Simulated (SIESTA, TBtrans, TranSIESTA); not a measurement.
# Transport through two Na(100) faces with their outer planes 2.6 Å apart, first of a series, part 3 of 3

Aim: the trend of the conductance over a series that starts from two Na(100) faces with their outer planes 2.6 Å apart. The current runs along the third cell vector; the first and last atoms are layers of the leads.

SIESTA 5.4.2, TranSIESTA 5.4.2 and TBtrans 5.4.2; LDA, numerical atomic orbitals (SZP), PseudoDojo norm-conserving files converted to PSML; Green functions with half-infinite leads (the session's first sound run).

So far, transmission at the Fermi level: step 4 (transmission at zero bias, case gap 2.6 Å) 1.13; step 6 (another cell, case gap 3.1 Å) 0.955; step 8 (another cell, case gap 3.6 Å) 0.766. Also open channels of the lead: 1.23 in steps 4, 6 and 8.

## Step 10: T(E) at 0 V, case gap 4.1 Å

This step: LDA, numerical atomic orbitals (SZP), PseudoDojo norm-conserving files converted to PSML; open system by non-equilibrium Green functions (TBtrans 5.4.2).

TBT.fdf

```
TS.Voltage 0 eV
%block TBT.k
  12 0 0 0.0
  0 12 0 0.0
  0 0 1 0.0
%endblock TBT.k
%block TBT.Contour.line
  from -1.02 eV to 1.02 eV
  delta 0.04 eV
  method mid-rule
%endblock TBT.Contour.line
TBT.T.Bulk true
TBT.DOS.Gf true
TBT.T.Eig 0
TBT.Elecs.Eta 0.0001 eV
%include DEV.fdf
```

Run with:

```
$ OMP_NUM_THREADS=1 mpirun -n 4 tbtrans TBT.fdf > s3.tbt0.out
```

Output:

```text
[set-up: chosen lines alone; mixer, timer, moment and ruler lines and repeats of a warning are left out throughout]
                           *  WELCOME TO TBtrans  *
reinit: Reading from file TBT.fdf
reinit: System Label: DEV
tbt: Number of transport k-points = 74
tbt: Electronic temperature (reference)             =  300.0000 K
tbt: No applied bias
tbt:           >> Electrodes <<
tbt: >> Left
tbt:   Chemical shift                               =    0.000000 eV
tbt:   Electronic temperature                       =  300.000000 K
[...]
tbt:   Chemical shift                               =    0.000000 eV
tbt:   Electronic temperature                       =  300.000000 K
tbt:   Electrode self-energy imaginary Eta          =  0.1000E-03 eV
ts:              >> TBtrans contour <<
 Left principal cell is perfect!
 Right principal cell is perfect!
Region (4): [A]-device
  [ 5 -- 8 ]
  [ 1 -- 4 ]
  [ 5 -- 7 ]
  [ 9 -- 12 ]
  [ 6 -- 8 ]
Region (2): [TRI] device region
tbt: [memory] sum of electrode and sparse: 805.750 kB
tbt: Estimated file size of DEV.TBT.nc: 1.430 MB
[...]
Currents (ensure entire Fermi function window):
Left -> Right, V [V] / I [A]:  0.00000     V /  0.00000     A
Left -> Right, V [V] / P [W]:  0.00000     V /  0.00000     W
```

Elapsed: 9.6 s, on 4 MPI ranks of Arm Neoverse N1, shared host; peak memory 0.18 GiB.

One spin. Table of transmission by energy, zero at the Fermi level:

```tsv
energy (eV)	transmission
-1.000	0.280
-0.920	0.301
-0.800	0.334
-0.720	0.358
-0.600	0.393
-0.520	0.418
-0.440	0.442
-0.320	0.479
-0.240	0.504
-0.160	0.530
-0.040	0.570
0.000	0.584
0.040	0.597
0.160	0.638
0.240	0.666
0.320	0.693
0.440	0.735
0.520	0.763
0.600	0.792
0.720	0.838
0.800	0.852
0.920	0.822
1.000	0.754
```

The conductance is 0.584 G0, 0.52 times that of the case gap 2.6 Å. Per area that is a resistance of 0.00390 Ω µm², or 2.05 fΩ m² once the contact resistance of the lead's 1.229 channels (thermal mean) is taken off.

## Step 11: Self-consistent junction, 0 V, case gap 4.6 Å

This step: LDA, numerical atomic orbitals (SZP), PseudoDojo norm-conserving files converted to PSML; open system by non-equilibrium Green functions (TranSIESTA 5.4.2).

Changed here: gap 4.6 Å.

DEV.fdf

```
SystemLabel DEV
NumberOfAtoms 12
NumberOfSpecies 1
%block ChemicalSpeciesLabel
  1 11 Na
%endblock ChemicalSpeciesLabel
LatticeConstant 1.0 Ang
%block LatticeVectors
  4.200000 0.000000 0.000000
  0.000000 4.200000 0.000000
  0.000000 0.000000 27.700000
%endblock LatticeVectors
AtomicCoordinatesFormat Ang
%block AtomicCoordinatesAndAtomicSpecies
  0.000000 0.000000 1.050000 1
  2.100000 2.100000 3.150000 1
  0.000000 0.000000 5.250000 1
  2.100000 2.100000 7.350000 1
  0.000000 0.000000 9.450000 1
  2.100000 2.100000 11.550000 1
  0.000000 0.000000 16.150000 1
  2.100000 2.100000 18.250000 1
  0.000000 0.000000 20.350000 1
  2.100000 2.100000 22.450000 1
  0.000000 0.000000 24.550000 1
  2.100000 2.100000 26.650000 1
%endblock AtomicCoordinatesAndAtomicSpecies
XC.Functional LDA
XC.Authors PW92
PAO.BasisSize SZP
PAO.EnergyShift 0.01 Ry
PAO.SplitNorm 0.15
Mesh.Cutoff 300 Ry
ElectronicTemperature 300 K
Spin non-polarized
MaxSCFIterations 200
SCF.MustConverge true
SCF.DM.Tolerance 0.002
SCF.H.Tolerance 0.03 eV
TS.SCF.DM.Tolerance 0.0001
TS.SCF.H.Tolerance 2.205e-04 Ry
SCF.Mixer.Method Pulay
SCF.Mixer.Weight 0.05
SCF.Mixer.History 10
WriteMullikenPop 1
%block kgrid.MonkhorstPack
  6 0 0 0.0
  0 6 0 0.0
  0 0 2 0.0
%endblock kgrid.MonkhorstPack
%block TS.Elecs
  Left
  Right
%endblock TS.Elecs
%block TS.Elec.Left
  HS ELEC.TSHS
  DM-init bulk
  chemical-potential Left
  semi-inf-direction -A3
  electrode-position 1
  bulk true
  Eta 0.0001 eV
  Out-of-core true
  tbt.Out-of-core false
%endblock TS.Elec.Left
%block TS.Elec.Right
  HS ELEC.TSHS
  DM-init bulk
  chemical-potential Right
  semi-inf-direction +A3
  electrode-position end -1
  bulk true
  Eta 0.0001 eV
  Out-of-core true
  tbt.Out-of-core false
%endblock TS.Elec.Right
%block TS.ChemPots
  Left
  Right
%endblock TS.ChemPots
%block TS.ChemPot.Left
  mu V/2
  contour.eq
    begin
      C-Left
      T-Left
    end
%endblock TS.ChemPot.Left
%block TS.Contour.C-Left
  part circle
  from -80.0 eV + V/2 to -10 kT + V/2
  points 40
  method g-legendre
%endblock TS.Contour.C-Left
%block TS.Contour.T-Left
  part tail
  from prev to inf
  points 10
  method g-fermi
%endblock TS.Contour.T-Left
%block TS.ChemPot.Right
  mu -V/2
  contour.eq
    begin
      C-Right
      T-Right
    end
%endblock TS.ChemPot.Right
%block TS.Contour.C-Right
  part circle
  from -80.0 eV - V/2 to -10 kT - V/2
  points 40
  method g-legendre
%endblock TS.Contour.C-Right
%block TS.Contour.T-Right
  part tail
  from prev to inf
  points 10
  method g-fermi
%endblock TS.Contour.T-Right
TS.Elecs.Neglect.Principal true
TS.Contours.Eq.Pole 2.5 eV
%block TS.Contours.nEq
  neq
%endblock TS.Contours.nEq
%block TS.Contour.nEq.neq
  part line
  from -|V|/2 - 5 kT to |V|/2 + 5 kT
  delta 0.02 eV
  method mid-rule
%endblock TS.Contour.nEq.neq
Diag.ParallelOverK true
SaveElectrostaticPotential true
DM.UseSaveDM true
SolutionMethod transiesta
TS.Voltage 0 eV
TS.SCF.dQ.Converge false
TS.Contours.nEq.Eta 0.005 eV
```

Run with:

```
$ OMP_NUM_THREADS=1 mpirun -n 4 siesta DEV.fdf > s4.scf0.out
```

Output:

```text
[...]
initatomlists: Number of atoms, orbitals, and projectors:     12    96    96
siesta: k-grid: Number of k-points = 46
ts: Voltage                                         =    0.0000 Volts
Attempting to read DM, EDM from TSDE file... Failed...
Attempting to read DM from file... Failed...
InitMesh: MESH = 48 x 48 x 300 = 691200
[...]
iscf     Eharris(eV)        E_KS(eV)     FreeEng(eV)     dDmax    Ef(eV) dHmax(eV)
[...]
ts-scf:   10   -17689.709309   -17689.709334   -17689.709334  0.000052 -3.412222  0.018575
[...]
mix: Pulay -- inversion failed, > SVD [rank/size] 8 / 9
ts-q:    35.740    35.813     0.222    35.813     0.222 -0.218E-02
ts-scf:   13   -17689.693162   -17689.692682   -17689.692682  0.000005 -3.412222  0.000028
[...]
SCF Convergence by DM+H criterion
max |DM_out - DM_in|         :     0.0000052826
max |H_out - H_in|      (eV) :     0.0000281175
     Q(TS) - Q(dev)          :    -0.0021755588
SCF cycle converged after 13 iterations
Total charge                  [Q]  :    107.99782
Excess charge                [dQ]  : -2.17556E-03
siesta:         Total =  -14886.034845
siesta:         Fermi =      -3.412222
Job completed
```

It took 27 s on 4 MPI ranks; peak memory 0.85 GiB.

The open region is not held to a fixed charge; it ends 0.0022 electron under neutrality, which is small.

## Step 12: Transmission at zero bias, case gap 4.6 Å

This step: LDA, numerical atomic orbitals (SZP), PseudoDojo norm-conserving files converted to PSML; open system by non-equilibrium Green functions (TBtrans 5.4.2).

TBT.fdf is that of step 10.

Run with:

```
$ OMP_NUM_THREADS=1 mpirun -n 4 tbtrans TBT.fdf > s4.tbt0.out
```

Output:

```text
[set-up: chosen lines alone; mixer, timer, moment and ruler lines and repeats of a warning are left out throughout]
                           *  WELCOME TO TBtrans  *
reinit: Reading from file TBT.fdf
reinit: System Label: DEV
tbt: Number of transport k-points = 74
tbt: Electronic temperature (reference)             =  300.0000 K
tbt: No applied bias
tbt:           >> Electrodes <<
tbt: >> Left
tbt:   Chemical shift                               =    0.000000 eV
tbt:   Electronic temperature                       =  300.000000 K
[...]
tbt:   Chemical shift                               =    0.000000 eV
tbt:   Electronic temperature                       =  300.000000 K
tbt:   Electrode self-energy imaginary Eta          =  0.1000E-03 eV
ts:              >> TBtrans contour <<
 Left principal cell is perfect!
 Right principal cell is perfect!
Region (4): [A]-device
  [ 5 -- 8 ]
  [ 1 -- 4 ]
  [ 5 -- 6 ]
  [ 9 -- 12 ]
  [ 7 -- 8 ]
Region (3): [TRI] device region
tbt: [memory] sum of electrode and sparse: 792.625 kB
tbt: Estimated file size of DEV.TBT.nc: 1.430 MB
[...]
Currents (ensure entire Fermi function window):
Left -> Right, V [V] / I [A]:  0.00000     V /  0.00000     A
Left -> Right, V [V] / P [W]:  0.00000     V /  0.00000     W
```

It took 9.6 s on 4 MPI ranks; peak memory 0.19 GiB.

One spin. The transmission by energy, zero at the Fermi level:

energy (eV), transmission and a bar from the least value:
```
   -1.000      0.167 
   -0.920      0.183 #
   -0.880      0.191 #
   -0.800      0.208 ##
   -0.720      0.227 ###
   -0.640      0.246 #####
   -0.600      0.255 #####
   -0.520      0.276 ######
   -0.440      0.297 #######
   -0.360      0.318 #########
   -0.320      0.329 #########
   -0.240      0.351 ###########
   -0.160      0.374 ############
   -0.120      0.386 #############
   -0.040      0.410 ##############
    0.000      0.423 ###############
    0.040      0.435 ###############
    0.120      0.460 #################
    0.160      0.473 #################
    0.240      0.499 ###################
    0.320      0.525 ####################
    0.360      0.538 #####################
    0.440      0.565 #######################
    0.520      0.593 ########################
    0.600      0.621 ##########################
    0.640      0.636 ###########################
    0.720      0.667 #############################
    0.800      0.690 ##############################
    0.880      0.676 #############################
    0.920      0.692 ##############################
    1.000      0.640 ###########################
```

The conductance is 0.423 G0, 0.37 times that of the case gap 2.6 Å. Per area that is a resistance of 0.00539 Ω µm², or 3.53 fΩ m² once the contact resistance of the lead's 1.229 channels (thermal mean) is taken off.

## Step 13: Self-consistent junction, 0 V, case gap 5.2 Å

This step: LDA, numerical atomic orbitals (SZP), PseudoDojo norm-conserving files converted to PSML; open system by non-equilibrium Green functions (TranSIESTA 5.4.2).

Changed here: gap 5.2 Å.

Changes to DEV.fdf since step 11:

```diff
@@ -10,3 +10,3 @@
   0.000000 4.200000 0.000000
-  0.000000 0.000000 27.700000
+  0.000000 0.000000 28.300000
 %endblock LatticeVectors
@@ -20,8 +20,8 @@
   2.100000 2.100000 11.550000 1
-  0.000000 0.000000 16.150000 1
-  2.100000 2.100000 18.250000 1
-  0.000000 0.000000 20.350000 1
-  2.100000 2.100000 22.450000 1
-  0.000000 0.000000 24.550000 1
-  2.100000 2.100000 26.650000 1
+  0.000000 0.000000 16.750000 1
+  2.100000 2.100000 18.850000 1
+  0.000000 0.000000 20.950000 1
+  2.100000 2.100000 23.050000 1
+  0.000000 0.000000 25.150000 1
+  2.100000 2.100000 27.250000 1
 %endblock AtomicCoordinatesAndAtomicSpecies
```

Run with:

```
$ OMP_NUM_THREADS=1 mpirun -n 4 siesta DEV.fdf > s5.scf0.out
```

Output:

```text
[...]
initatomlists: Number of atoms, orbitals, and projectors:     12    96    96
siesta: k-grid: Number of k-points = 46
ts: Voltage                                         =    0.0000 Volts
Attempting to read DM, EDM from TSDE file... Failed...
Attempting to read DM from file... Failed...
InitMesh: MESH = 48 x 48 x 300 = 691200
[...]
iscf     Eharris(eV)        E_KS(eV)     FreeEng(eV)     dDmax    Ef(eV) dHmax(eV)
[...]
ts-scf:    9   -17689.640229   -17689.659736   -17689.659736  0.000534 -3.408710  0.001883
[...]
ts-scf:   11   -17689.644366   -17689.654313   -17689.654313  0.000071 -3.408710  0.007297
ts-q:    35.740    35.813     0.223    35.813     0.223 -0.142E-02
ts-scf:   12   -17689.665790   -17689.659996   -17689.659996  0.000054 -3.408710  0.000668
[...]
SCF Convergence by DM+H criterion
max |DM_out - DM_in|         :     0.0000538895
max |H_out - H_in|      (eV) :     0.0006682965
     Q(TS) - Q(dev)          :    -0.0014166505
SCF cycle converged after 12 iterations
Total charge                  [Q]  :    107.99858
Excess charge                [dQ]  : -1.41665E-03
siesta:         Total =  -14886.002159
siesta:         Fermi =      -3.408710
Job completed
```

Run time: 26 s. Hardware: 4 MPI ranks; peak memory 0.85 GiB.

The open region is not held to a fixed charge; it ends 0.0014 electron under neutrality, which is small.

## Step 14: Transmission at zero bias, case gap 5.2 Å

This step: LDA, numerical atomic orbitals (SZP), PseudoDojo norm-conserving files converted to PSML; open system by non-equilibrium Green functions (TBtrans 5.4.2).

TBT.fdf is that of step 12.

Run with:

```
$ OMP_NUM_THREADS=1 mpirun -n 4 tbtrans TBT.fdf > s5.tbt0.out
```

Output:

```text
[set-up: chosen lines alone; mixer, timer, moment and ruler lines and repeats of a warning are left out throughout]
                           *  WELCOME TO TBtrans  *
reinit: Reading from file TBT.fdf
reinit: System Label: DEV
tbt: Number of transport k-points = 74
tbt: Electronic temperature (reference)             =  300.0000 K
tbt: No applied bias
tbt:           >> Electrodes <<
tbt: >> Left
tbt:   Chemical shift                               =    0.000000 eV
tbt:   Electronic temperature                       =  300.000000 K
[...]
tbt:   Chemical shift                               =    0.000000 eV
tbt:   Electronic temperature                       =  300.000000 K
tbt:   Electrode self-energy imaginary Eta          =  0.1000E-03 eV
ts:              >> TBtrans contour <<
 Left principal cell is perfect!
 Right principal cell is perfect!
Region (4): [A]-device
  [ 5 -- 8 ]
  [ 1 -- 4 ]
  [ 5 -- 6 ]
  [ 9 -- 12 ]
  [ 7 -- 8 ]
Region (3): [TRI] device region
tbt: [memory] sum of electrode and sparse: 787.625 kB
tbt: Estimated file size of DEV.TBT.nc: 1.430 MB
[...]
Currents (ensure entire Fermi function window):
Left -> Right, V [V] / I [A]:  0.00000     V /  0.00000     A
Left -> Right, V [V] / P [W]:  0.00000     V /  0.00000     W
```

Wall time 9.6 s (4 MPI ranks); peak memory 0.2 GiB.

One spin. Transmission against energy, zero at the Fermi level:

energy (eV), transmission and a bar from the least value:
```
   -1.000      0.079 
   -0.960      0.084 
   -0.880      0.094 #
   -0.840      0.100 #
   -0.800      0.105 ##
   -0.720      0.117 ##
   -0.680      0.123 ###
   -0.640      0.130 ###
   -0.560      0.144 ####
   -0.520      0.151 #####
   -0.440      0.166 ######
   -0.400      0.174 ######
   -0.360      0.182 #######
   -0.280      0.199 ########
   -0.240      0.208 ########
   -0.200      0.217 #########
   -0.120      0.236 ##########
   -0.080      0.246 ###########
   -0.040      0.256 ###########
    0.000      0.266 ############
    0.040      0.276 #############
    0.080      0.287 #############
    0.120      0.297 ##############
    0.200      0.320 ###############
    0.240      0.331 ################
    0.280      0.342 #################
    0.360      0.366 ##################
    0.400      0.378 ###################
    0.440      0.390 ####################
    0.520      0.415 ######################
    0.560      0.427 ######################
    0.640      0.454 ########################
    0.680      0.469 #########################
    0.720      0.483 ##########################
    0.800      0.511 ############################
    0.840      0.521 ############################
    0.880      0.518 ############################
    0.920      0.545 ##############################
    0.960      0.503 ###########################
    1.000      0.508 ############################
```

The conductance is 0.266 G0, 0.23 times that of the case gap 2.6 Å. The thermopower is negative, since T(E) rises through the Fermi level. Per area that is a resistance of 0.00856 Ω µm², or 6.71 fΩ m² once the contact resistance of the lead's 1.229 channels (thermal mean) is taken off.

## Step 15: The series together

Results by setting:

```tsv
case	conductance (G₀)	thermopower (μV/K)
gap 2.6 Å	1.132	-2.210
gap 3.1 Å	0.9547	-3.009
gap 3.6 Å	0.7659	-3.486
gap 4.1 Å	0.5837	-4.253
gap 4.6 Å	0.4227	-5.361
gap 5.2 Å	0.2659	-7.090
```

The runs together. Table of transmission by energy, zero at the Fermi level:

```tsv
energy (eV)	gap 2.6 Å	gap 3.1 Å	gap 3.6 Å	gap 4.1 Å	gap 4.6 Å	gap 5.2 Å
-1.000	0.749	0.593	0.428	0.280	0.167	0.0794
-0.920	0.770	0.620	0.453	0.301	0.183	0.0890
-0.800	0.828	0.666	0.493	0.334	0.208	0.105
-0.680	0.873	0.711	0.534	0.370	0.236	0.123
-0.600	0.891	0.737	0.560	0.393	0.255	0.137
-0.520	0.924	0.767	0.588	0.418	0.276	0.151
-0.400	0.949	0.804	0.627	0.454	0.307	0.174
-0.280	0.992	0.842	0.666	0.491	0.340	0.199
-0.200	1.03	0.871	0.693	0.517	0.363	0.217
-0.120	1.08	0.904	0.722	0.543	0.386	0.236
0.000	1.13	0.955	0.766	0.584	0.423	0.266
0.120	1.16	0.998	0.809	0.624	0.460	0.297
0.200	1.19	1.03	0.837	0.652	0.486	0.320
0.280	1.21	1.05	0.866	0.679	0.512	0.342
0.400	1.25	1.09	0.908	0.721	0.552	0.378
0.520	1.28	1.13	0.950	0.763	0.593	0.415
0.600	1.33	1.16	0.979	0.792	0.621	0.441
0.680	1.37	1.20	1.01	0.823	0.652	0.469
0.760	1.40	1.22	1.03	0.852	0.683	0.499
0.800	1.40	1.21	1.03	0.852	0.690	0.511
0.920	1.33	1.15	0.973	0.822	0.692	0.545
1.000	1.19	1.04	0.885	0.754	0.640	0.508
```

## Step 16: Trend over the series

This step: conductance over a series of junctions (SIESTA post-processed).

The members are gathered to read the trend.

The conductance by gap:

```tsv
gap (Å)	conductance (G0 = 2e²/h, a cell)
2.60	1.13
3.10	0.955
3.60	0.766
4.10	0.584
4.60	0.423
5.20	0.266
```

## Step 17: Results

| Quantity | Value |
| --- | --- |
| conductance, gap 2.6 Å | 1.13 G₀ |
| conductance, gap 5.2 Å | 0.266 G₀ |

What this shows: The conductance goes from 1.13 to 0.266 G0 as the gap goes from 2.6 to 5.2 Å, falling at every step. At the widest gap some transverse wave vectors still pass with T up to 0.74, so this is not plain tunnelling and no barrier height is read from it. In the case gap 2.6 Å the junction passes 92 % of what the lead's channels allow, close to ballistic. The geometry stands as built, unrelaxed. The transverse mesh and the energy step were not refined, so the conductance is not shown to be converged. TranSIESTA warns that the electrodes have fewer than the 20 k-points along the current that it recommends. Of the session's 22 records, 8 are not shown: repeated electrode runs and relaxations, cycles of the same form as earlier ones, some side tests of settings, or summaries that rest on unsound runs.

[Logs are printed without paths, hosts, clocks, repeated set-up lines and the standing remarks that a program may print on its own settings, such as how far it seeks lower states.]

[Hosts, paths, dates, database ids (printed as entryN), source tags and the programs' standing remarks are cut or masked in the printed files.]

[The hand estimate by Mott's formula is printed only where it lies within 25 % of the full integral.]
